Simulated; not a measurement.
# Electron–phonon scattering in Mg(0001) film of 1 layer

How good a conductor is Mg(0001) film of 1 layer when only phonons scatter, and how much computing does the answer need?

Method: DFT PBEsol, scalar-relativistic, plane waves, PAW.

## 1. The starting structure

The cell holds 1 atom: 1 Mg. Its edges and angles: a = 3.204 Å, b = 3.204 Å, c = 11.000 Å, α = 90.0°, β = 90.0°, γ = 120.0°. It derives from Mg. Vacuum lies along c.

As a file:

```cif
data_structure
_symmetry_space_group_name_H-M 'P 1'
_symmetry_Int_Tables_number 1
_cell_length_a 3.2041
_cell_length_b 3.2041
_cell_length_c 11.0000
_cell_angle_alpha 90.000
_cell_angle_beta 90.000
_cell_angle_gamma 120.000
_cell_volume 97.80
loop_
_atom_site_label
_atom_site_type_symbol
_atom_site_fract_x
_atom_site_fract_y
_atom_site_fract_z
_atom_site_occupancy
Mg1 Mg 0.33333 0.66667 0.50000 1
```

## 2. Relaxing cell and atoms

The structure is brought to rest under this functional.

File input.yaml:

```yaml
crystal:
  lattice:
    - [3.2041, 0.0, 0.0]
    - [-1.60205, 2.77483, 0.0]
    - [0.0, 0.0, 11.0]
  atoms:
    - { symbol: Mg, position: [0.33333333, 0.66666667, 0.5] }
  periodic: [true, true, false]
kpoints:
  mp_grid: { grid: [12, 12, 1] }
hamiltonian:
  xc: pbesol
scf:
  occupations: { method: gaussian, width: 0.1 }
output:
  forces: true
  stress: true
  eigenvalues: true
relax:
  adjacent_minimum: "off"
  f_tol: 0.005
  max_steps: 80
  cell: { stress_2d_tol: 0.02 }
```

Started as:

```sh
$ dft run input.yaml --threads 4 --pin off --max-ram 16384MiB --backend cpu --events-out ev --progress --plain --runs-dir out
```

Numbers of over 12 decimals in the logs are rounded to 6 here.

The log of the run:

```text
Warning: crystal.periodic: the lattice vector that does not repeat stood 0.000° off the slab's normal, 11.000 Å along it as the deck builds it. The run solves the slab on a vector along the normal, 23.800 Å long, with every atom where it was (on the deck's vector they left 11.00 Å outside them, and the widest stretch free of ions among them is 0.00 Å). A fractional position that the run reports is one of the run's ce [...]
crystal.periodic: the lattice vector that does not repeat stood 0.000° off the slab's normal, 11.000 Å along it as the deck builds it. The run solves the slab on a vector along the normal, 23.800 Å long, with every atom where it was (on the deck's vector they left 11.00 Å outside them, and the widest stretch free of ions among them is 0.00 Å). A fractional position that the run reports is one of the run's cell, which [...]
Engine: dft, aarch64-unknown-linux-gnu
Pseudopotentials: kind: paw
Pseudopotential: Mg, paw, valence charge 10, recommended cutoff 420 eV (normal), Mg.paw
Functional definition: PBEsol
  exchange = pbesol_x
  correlation = pbesol_c
Crystal: 1 atoms, lattice volume = 211.602 Å³
Basis set: ecut = 420 eV, 4207 PW (Γ), exchange–correlation on 48×48×320 points (8 copies of the dense FFT grid, shifted against one another)
Bands: 9, of which v1, the nominal top of the filled ones, is band 5 counted from 1 (4 counted from 0)
Symmetry: 24 space group operations
Space group: P6/mmm (ITA 191), of the structure as read, at distance tolerance 6.0e-5 Å
k-points: 19 of 144
Non-local potential: Mg, projectors of the file, l = 0: 3, l = 1: 2, l = 2: 1
PAW form: soft (Blöchl's): semilocal exchange-correlation on the pseudo side does not see the compensation charge
PAW frozen core: Mg, regenerated for the run's functional, and the local potential with it (the file was generated under x = pbe(κ = 0.804, μ = 0.219515), c = pbe(β = 0.066725))
PAW one-centre angular grid: Mg, 110 points (default); XC on 64 Gauss nodes
Initial density: superposition of atomic densities (neutral atoms: chi_scale 0, normalization atom), corrected by the library's trained network
Initial wavefunctions: pseudopotential atomic-orbital guess
Functional: x = pbesol(κ = 0.804, μ = 0.123457), c = pbesol(β = 0.046)
SCF iter   1: F=—  HF=-1911.330985 eV  |F-HF|=—  |Δ(HF+E_count)|=         —  Δρ=1.18e-3  dr2=1.00e-2  ethr=1.77e-3  ⟨swp⟩=7.4  Hψ=1472  notcnv=0
preconditioner: auto → LDOS  [insulator: Δε(μ)=0.109 eV  Ē_g=6.003 eV  σ=0.100 eV  W_gap=0.52  n_scr=12 (ndim 8)  ℏωp=3.6 eV  f_vac=0.771  D(μ)=1.90/eV (n_scr^D=8)  ε∞_Penn≈1.4  β→1.0]
SCF iter   2: F=—  HF=-1911.329905 eV  |F-HF|=—  |Δ(HF+E_count)|=   1.08e-3  Δρ=4.18e-4  dr2=2.83e-4  ethr=1.00e-4  ⟨swp⟩=2.7  Hψ=449  notcnv=0  defer=1
SCF iter   3: F=—  HF=-1911.330239 eV  |F-HF|=—  |Δ(HF+E_count)|=   3.34e-4  Δρ=1.73e-4  dr2=8.82e-5  ethr=2.83e-6  ⟨swp⟩=2.1  Hψ=316  notcnv=0  defer=1
SCF iter   4: F=—  HF=-1911.330227 eV  |F-HF|=—  |Δ(HF+E_count)|=   1.26e-5  Δρ=3.61e-5  dr2=8.82e-6  ethr=8.82e-7  ⟨swp⟩=2.0  Hψ=251  notcnv=0  defer=1
SCF iter   5: F=—  HF=-1911.330229 eV  |F-HF|=—  |Δ(HF+E_count)|=   2.26e-6  Δρ=1.12e-5  dr2=7.46e-7  ethr=8.82e-8  ⟨swp⟩=2.8  Hψ=255  notcnv=0  defer=1
SCF iter   6: F=-1911.330231 eV  HF=-1911.330231 eV  |F-HF|=7.01e-8  |Δ(HF+E_count)|=   1.57e-6  Δρ=2.26e-6  dr2=1.02e-8  ethr=1.00e-9  ⟨swp⟩=10.3  Hψ=1044  notcnv=0
SCF 1 converged in 6 iterations: F = -1911.330231 eV  dr2 = 1.02e-8
  greatest PAW one-centre occupation: 1.000 electrons in one spin orbital (limit 2), on the Mg atom at site 0 (counted from 0), in its partial waves of l = 0
relax step   1: F+E_penalty+E_count = -1911.33023064 eV  Δ(F+E_penalty+E_count) = +0.000e0 eV  max|allowed force component| = 0.000e0 eV/Å  Δτ_max = 0.0000 Å  P = -1.462 N/m  Ω = 211.602 Å³  fix = [c, alpha, beta]  reactions: c -0.000 N/m  (6 SCF iters, dr2 threshold 1.00e-7 eV, accepted)
Crystal: 1 atoms, lattice volume = 205.345 Å³
Basis set: ecut = 420 eV, 3943 PW (Γ), exchange–correlation on 48×48×320 points (8 copies of the dense FFT grid, shifted against one another)
Initial density: handed on by an earlier stage of this run
Initial wavefunctions: those handed on with the density
iter 1 solved again at ethr=2.25e-7 eV; its pass at ethr=3.10e-3 eV (dr2=2.25e-5 eV) is discarded
SCF iter   1: F=—  HF=-1911.351995 eV  |F-HF|=—  |Δ(HF+E_count)|=         —  Δρ=9.81e-5  dr2=2.61e-5  ethr=2.25e-7  ⟨swp⟩=3.6  Hψ=1742  notcnv=0
preconditioner: auto → LDOS  [metal: Δε(μ)=0.095 eV  Ē_g=6.201 eV  σ=0.100 eV  W_gap=0.47  n_scr=12 (ndim 8)  ℏωp=3.7 eV  f_vac=0.769  D(μ)=1.93/eV (n_scr^D=8)  β→1.0]
SCF iter   2: F=—  HF=-1911.351985 eV  |F-HF|=—  |Δ(HF+E_count)|=   9.50e-6  Δρ=3.62e-5  dr2=1.62e-6  ethr=2.25e-7  ⟨swp⟩=2.7  Hψ=245  notcnv=0
SCF iter   3: F=—  HF=-1911.351992 eV  |F-HF|=—  |Δ(HF+E_count)|=   7.09e-6  Δρ=1.35e-5  dr2=2.88e-7  ethr=1.62e-8  ⟨swp⟩=2.1  Hψ=255  notcnv=0
iter 4 did not close the SCF: its close was put off until two iterations running show no level that it waits for move by more than its bar (scf_convergence_deferred on its scf_iter line)
SCF iter   4: F=-1911.351993 eV  HF=-1911.351993 eV  |F-HF|=7.55e-8  |Δ(HF+E_count)|=   1.02e-6  Δρ=5.14e-6  dr2=7.59e-8  ethr=1.00e-9  ⟨swp⟩=9.8  Hψ=1064  notcnv=0
SCF iter   5: F=-1911.351993 eV  HF=-1911.351993 eV  |F-HF|=8.98e-9  |Δ(HF+E_count)|=   9.11e-8  Δρ=9.72e-7  dr2=9.54e-9  ethr=7.59e-10  ⟨swp⟩=4.1  Hψ=790  notcnv=0
SCF 2 converged in 5 iterations: F = -1911.351993 eV  dr2 = 9.54e-9
relax step   2: F+E_penalty+E_count = -1911.35199326 eV  Δ(F+E_penalty+E_count) = -2.176e-2 eV  max|allowed force component| = 0.000e0 eV/Å  Δτ_max = 0.0000 Å  P = -1.179 N/m  Ω = 205.345 Å³  energy of the carried Pulay correction = +8.278e-6 eV  fix = [c, alpha, beta]  reactions: c -0.000 N/m  (5 SCF iters, dr2 threshold 1.00e-7 eV, accepted)
Crystal: 1 atoms, lattice volume = 185.524 Å³
Basis set: ecut = 420 eV, 3511 PW (Γ), exchange–correlation on 48×48×320 points (8 copies of the dense FFT grid, shifted against one another)
iter 1 solved again at ethr=5.08e-6 eV; its pass at ethr=3.10e-3 eV (dr2=5.08e-4 eV) is discarded
SCF iter   1: F=—  HF=-1911.379731 eV  |F-HF|=—  |Δ(HF+E_count)|=         —  Δρ=3.97e-4  dr2=5.40e-4  ethr=5.08e-6  ⟨swp⟩=2.8  Hψ=1761  notcnv=0
preconditioner: auto → LDOS  [metal: Δε(μ)=0.071 eV  Ē_g=6.605 eV  σ=0.100 eV  W_gap=0.38  n_scr=12 (ndim 8)  ℏωp=3.9 eV  f_vac=0.769  D(μ)=1.21/eV (n_scr^D=8)  β→1.0]
SCF iter   2: F=—  HF=-1911.379417 eV  |F-HF|=—  |Δ(HF+E_count)|=   3.13e-4  Δρ=1.10e-4  dr2=2.20e-5  ethr=5.08e-6  ⟨swp⟩=2.1  Hψ=246  notcnv=0
SCF iter   3: F=—  HF=-1911.379435 eV  |F-HF|=—  |Δ(HF+E_count)|=   1.78e-5  Δρ=3.43e-5  dr2=2.62e-6  ethr=2.20e-7  ⟨swp⟩=2.5  Hψ=282  notcnv=0
SCF iter   4: F=—  HF=-1911.379435 eV  |F-HF|=—  |Δ(HF+E_count)|=   2.38e-8  Δρ=1.34e-5  dr2=2.16e-7  ethr=2.62e-8  ⟨swp⟩=2.0  Hψ=271  notcnv=0
SCF iter   5: F=-1911.379435 eV  HF=-1911.379435 eV  |F-HF|=2.30e-8  |Δ(HF+E_count)|=   9.10e-8  Δρ=2.28e-6  dr2=2.11e-8  ethr=1.00e-9  ⟨swp⟩=9.8  Hψ=1069  notcnv=0
SCF 3 converged in 5 iterations: F = -1911.379435 eV  dr2 = 2.11e-8
relax step   3: F+E_penalty+E_count = -1911.37943520 eV  Δ(F+E_penalty+E_count) = -2.744e-2 eV  max|allowed force component| = 0.000e0 eV/Å  Δτ_max = 0.0000 Å  P = +0.296 N/m  Ω = 185.524 Å³  energy of the carried Pulay correction = +3.623e-5 eV  fix = [c, alpha, beta]  reactions: c +0.000 N/m  (5 SCF iters, dr2 threshold 1.00e-7 eV, accepted)
[...]
relax step   4: F+E_penalty+E_count = -1911.38051290 eV  Δ(F+E_penalty+E_count) = -1.078e-3 eV  max|allowed force component| = 0.000e0 eV/Å  Δτ_max = 0.0000 Å  P = -0.067 N/m  Ω = 189.266 Å³  energy of the carried Pulay correction = +3.074e-5 eV  fix = [c, alpha, beta]  reactions: c -0.000 N/m  (6 SCF iters, dr2 threshold 1.00e-7 eV, accepted)
[...]
relax step   5: F+E_penalty+E_count = -1911.38057716 eV  Δ(F+E_penalty+E_count) = -6.427e-5 eV  max|allowed force component| = 0.000e0 eV/Å  Δτ_max = 0.0000 Å  P = -0.009 N/m  Ω = 188.637 Å³  energy of the carried Pulay correction = +3.166e-5 eV  fix = [c, alpha, beta]  reactions: c -0.000 N/m  (3 SCF iters, dr2 threshold 1.13e-8 eV, accepted)
Initial wavefunctions: pseudopotential atomic-orbital guess (no wavefunctions were taken with the density)
iter 1 solved again at ethr=1.30e-6 eV; its pass at ethr=3.10e-3 eV (dr2=1.30e-4 eV) is discarded
SCF iter   1: F=—  HF=-1911.380518 eV  |F-HF|=—  |Δ(HF+E_count)|=         —  Δρ=1.12e-5  dr2=3.86e-8  ethr=1.30e-6  ⟨swp⟩=3.9  Hψ=2017  notcnv=0
eigensolver tolerance schedule: the retry pair's looser diagonalisation over-reported the residual by 3370.02 of it (diagonalisation noise at an unbounded share of the residual, at the tolerance the schedule requests for it); recorded, not acted on — ethr = c·dr2/N_el stays at c = 1.0e-1
preconditioner: auto → LDOS  [metal: Δε(μ)=0.064 eV  Ē_g=6.518 eV  σ=0.100 eV  W_gap=0.35  n_scr=12 (ndim 8)  ℏωp=3.8 eV  f_vac=0.769  D(μ)=1.30/eV (n_scr^D=8)  β→1.0]
SCF iter   2: F=—  HF=-1911.380532 eV  |F-HF|=—  |Δ(HF+E_count)|=   1.40e-5  Δρ=2.69e-6  dr2=6.39e-9  ethr=3.86e-10  ⟨swp⟩=3.9  Hψ=337  notcnv=0
SCF iter   3: F=—  HF=-1911.380532 eV  |F-HF|=—  |Δ(HF+E_count)|=   6.31e-9  Δρ=5.99e-7  dr2=8.65e-10  ethr=6.39e-11  ⟨swp⟩=2.0  Hψ=283  notcnv=0
SCF iter   4: F=—  HF=-1911.380532 eV  |F-HF|=—  |Δ(HF+E_count)|=   1.28e-9  Δρ=1.13e-7  dr2=8.34e-11  ethr=8.65e-12  ⟨swp⟩=2.9  Hψ=286  notcnv=0
SCF iter   5: F=—  HF=-1911.380532 eV  |F-HF|=—  |Δ(HF+E_count)|=  5.33e-10  Δρ=2.63e-8  dr2=6.22e-12  ethr=1.00e-12  ⟨swp⟩=2.0  Hψ=200  notcnv=0
SCF iter   6: F=-1911.380532 eV  HF=-1911.380532 eV  |F-HF|=1.00e-11  |Δ(HF+E_count)|=  5.75e-11  Δρ=6.95e-9  dr2=1.62e-13  ethr=1.00e-12  ⟨swp⟩=9.6  Hψ=987  notcnv=0
SCF 6 converged in 6 iterations: F = -1911.380532 eV  dr2 = 1.62e-13
relax step   6: F+E_penalty+E_count = -1911.38053209 eV  Δ(F+E_penalty+E_count) = +4.508e-5 eV  max|allowed force component| = 0.000e0 eV/Å  Δτ_max = 0.0000 Å  P = -0.009 N/m  Ω = 188.637 Å³  fix = [c, alpha, beta]  reactions: c -0.000 N/m  stress off target by 8.95e-3 N/m on what of the cell is left free  SCF on the basis re-selected at this cell (its energy is not comparable with the rows above)  (6 SCF iters)
basis re-selected at this cell: Δ(F+E_penalty+E_count) = +4.508e-5 eV, ΔP = +0.000 N/m vs the last step (what re-selecting the basis moved, of the pressure what is left beyond the Pulay correction that the steps carried, after the strain that the cell walked since its last selection, with what the two solves' SCF thresholds leave and, on support functions, any second-order correction that the steps lacked; it is no m [...]
SCF converged after 6 iterations
Free energy (F): -1911.380532 eV
Harris-Foulkes:  -1911.380532 eV  (|F-HF|=1.00e-11)
Internal energy: -1911.374031 eV  (E = F + TS)
E sigma→0 (E₀):  -1911.377281 eV
Entropy (-TS):   -0.006501 eV (-6.501 meV/atom)
Fermi energy:    -3.755244 eV
--- Per-component energies (eV) ---
  E_band       = -451.538368
  E_kinetic    = 74.086147
  E_local      = -7773.772607  (includes V_loc(G=0)·N_el)
  E_nonlocal   = 96.631287
  E_hartree    = 3606.953390
  E_xc         = -27.167946
  E_vxc        = -35.211590  (∫ρ·V_xc dr)
  E_paw        = -281.416757  (= ΣΔE_a)
  E_vpaw       = -27.178361  (= ΣTr[D̂ρ^β])
  E_aug_tail   = -0.000002  (compensation charges beyond the density's cutoff)
  E_ewald      = 2393.253594
  E_core_change = 0.058862  (= ΣΔE_core)
  E_smearing   = -0.006501  (= −TS)
  E_closure    = 0.000000  (closes the sum)
  Σ components = -1911.380532   (vs F -1911.380532, Δ=0.00e0)
--- Forces (eV/Å), atoms counted from 1 ---
  atom   1  Mg    -0.00000000    -0.00000000     0.00000000
  max |Σ_I F_I| component: 4.21e-30 eV/Å
--- 2D stress c σ (N/m, compression-positive) ---
       -0.008954      -0.000000       0.000000
       -0.000000      -0.008954       0.000000
        0.000000       0.000000       0.000000
  P = ½ c Tr σ = -0.0090 N/m
--- Band table (eV; the first three rows and the last of 19) ---
  k-point 0: bands = ["-79.7089", "-46.6954", "-46.6055", "-46.6055", "-8.9842", "-4.3652", "-1.0779 (-1.0788°)", "-0.1182", "0.4564"]
  k-point 1: bands = ["-79.7086", "-46.6950", "-46.6085", "-46.6062", "-8.8315", "-4.2198", "-0.9278 (-0.9286°)", "0.0331", "0.6074"]
  k-point 2: bands = ["-79.7078", "-46.6940", "-46.6166", "-46.6082", "-8.3758", "-3.7836", "-0.4795 (-0.4803°)", "0.4869", "1.0591"]
  k-point 18: bands = ["-79.7042", "-46.6892", "-46.6365", "-46.6365", "-2.4862", "-2.4862", "-0.5525", "2.3405", "2.7830"]
  ° read free of the cell's end (the report's vacuum.weakly_bound_levels)
--- Relaxed structure (5 steps of the walk, 5 accepted, 1 SCFs on fresh bases) ---
  F+E_penalty+E_count = -1911.38053209 eV   max|allowed force component| = 0.000e0 eV/Å   (the final SCF, on the basis selected at the relaxed cell)
  cell:  # Å, volume = 188.6366 Å³
    - [3.025236, 0.0, 0.0]
    - [-1.512618, 2.619931, 0.0]
    - [0.0, 0.0, 23.8]
  atoms:
    - { symbol: Mg, position: [0.333333, 0.666667, 0.231092] }
```

The job ended after 4.5 s (4 threads of Arm Neoverse V1, shared host; peak memory 0.41 GiB; 16 s of CPU time).

Step by step:

```
step  energy less that of the first step (eV)  largest force component (eV/Å)  volume (Å³)
   1                                   0.0000                          0.0000       211.60
   2                                  -0.0218                          0.0000       205.35
   3                                  -0.0492                          0.0000       185.52
   4                                  -0.0503                          0.0000       189.27
   5                                  -0.0503                          0.0000       188.64
  6*                                  -0.0503                          0.0000       188.64
```

Relaxation steps marked * repeat the geometry before them on a plane-wave basis chosen anew for their cell, so energy and pressure can jump there.

```
cell as run  before  after  change
      a (Å)   3.204  3.025  -5.6 %
      b (Å)   3.204  3.025  -5.6 %
```

Final coordinates:

```cif
data_structure
_symmetry_space_group_name_H-M 'P 1'
_symmetry_Int_Tables_number 1
_cell_length_a 3.0252
_cell_length_b 3.0252
_cell_length_c 23.8000
_cell_angle_alpha 90.000
_cell_angle_beta 90.000
_cell_angle_gamma 120.000
_cell_volume 188.64
loop_
_atom_site_label
_atom_site_type_symbol
_atom_site_fract_x
_atom_site_fract_y
_atom_site_fract_z
_atom_site_occupancy
Mg1 Mg 0.33333 0.66667 0.23109 1
```

This step gave:

```
metallic on mesh  : yes
gap on the k-mesh : 0 eV
```

The cell shrank by 5.6 % in its periodic edges.

## 3. Tight relaxation

No force is left; the cell is relaxed once more with another smearing and tight thresholds.

input.yaml, the sections that differ from step 2:

```yaml
crystal:
  lattice:
    - [3.0252355895, 0.0, 0.0]
    - [-1.5126177948, 2.6199308729, 0.0]
    - [0.0, 0.0, 23.8]
  atoms:
    - { symbol: Mg, position: [0.33333333, 0.66666667, 0.231092437] }
  periodic: [true, true, false]
scf:
  occupations: { method: methfessel_paxton, width: 0.2 }
relax:
  adjacent_minimum: "off"
  f_tol: 0.001
  max_steps: 60
  cell: { stress_2d_tol: 0.002 }
# kpoints, hamiltonian, output: as in step 2
```

The log of the run:

```text
[the first part of the log is left out]
  E_hartree    = 3604.882545
  E_xc         = -27.171401
  E_vxc        = -35.216025  (∫ρ·V_xc dr)
  E_paw        = -281.417103  (= ΣΔE_a)
  E_vpaw       = -27.179022  (= ΣTr[D̂ρ^β])
  E_aug_tail   = -0.000002  (compensation charges beyond the density's cutoff)
  E_ewald      = 2390.921325
  E_core_change = 0.058862  (= ΣΔE_core)
  E_smearing   = -0.004767  (= −TS)
  E_closure    = -0.000000  (closes the sum)
  Σ components = -1911.379107   (vs F -1911.379107, Δ=0.00e0)
[...]
--- 2D stress c σ (N/m, compression-positive) ---
        0.000020       0.000000       0.000000
        0.000000       0.000020       0.000000
        0.000000       0.000000       0.000000
  P = ½ c Tr σ = 0.0000 N/m
--- Band table (eV; the first three rows and the last of 19) ---
[...]
° read free of the cell's end (the report's vacuum.weakly_bound_levels)
--- Relaxed structure (3 steps of the walk, 3 accepted, 1 SCFs on fresh bases) ---
[...]
cell:  # Å, volume = 188.7887 Å³
    - [3.026455, 2.8879214501117673e-11, 0.0]
    - [-1.513228, 2.620987, 0.0]
    - [0.0, 0.0, 23.8]
  atoms:
    - { symbol: Mg, position: [0.33333333, 0.66666667, 0.231092437] }
```

Elapsed: 3.6 s, on 4 threads; peak memory 0.4 GiB.

Little changed from the start: no atom moved by 0.005 Å and no cell edge by 0.1 %.

(Continued in part 2 of 4.)

[Logs are printed without paths, hosts, clocks, repeated set-up lines and the standing remarks that a program may print on its own settings, such as how far it seeks lower states.]

[Hosts, paths, dates, database ids (printed as entryN), source tags and the programs' standing remarks are cut or masked in the printed files.]
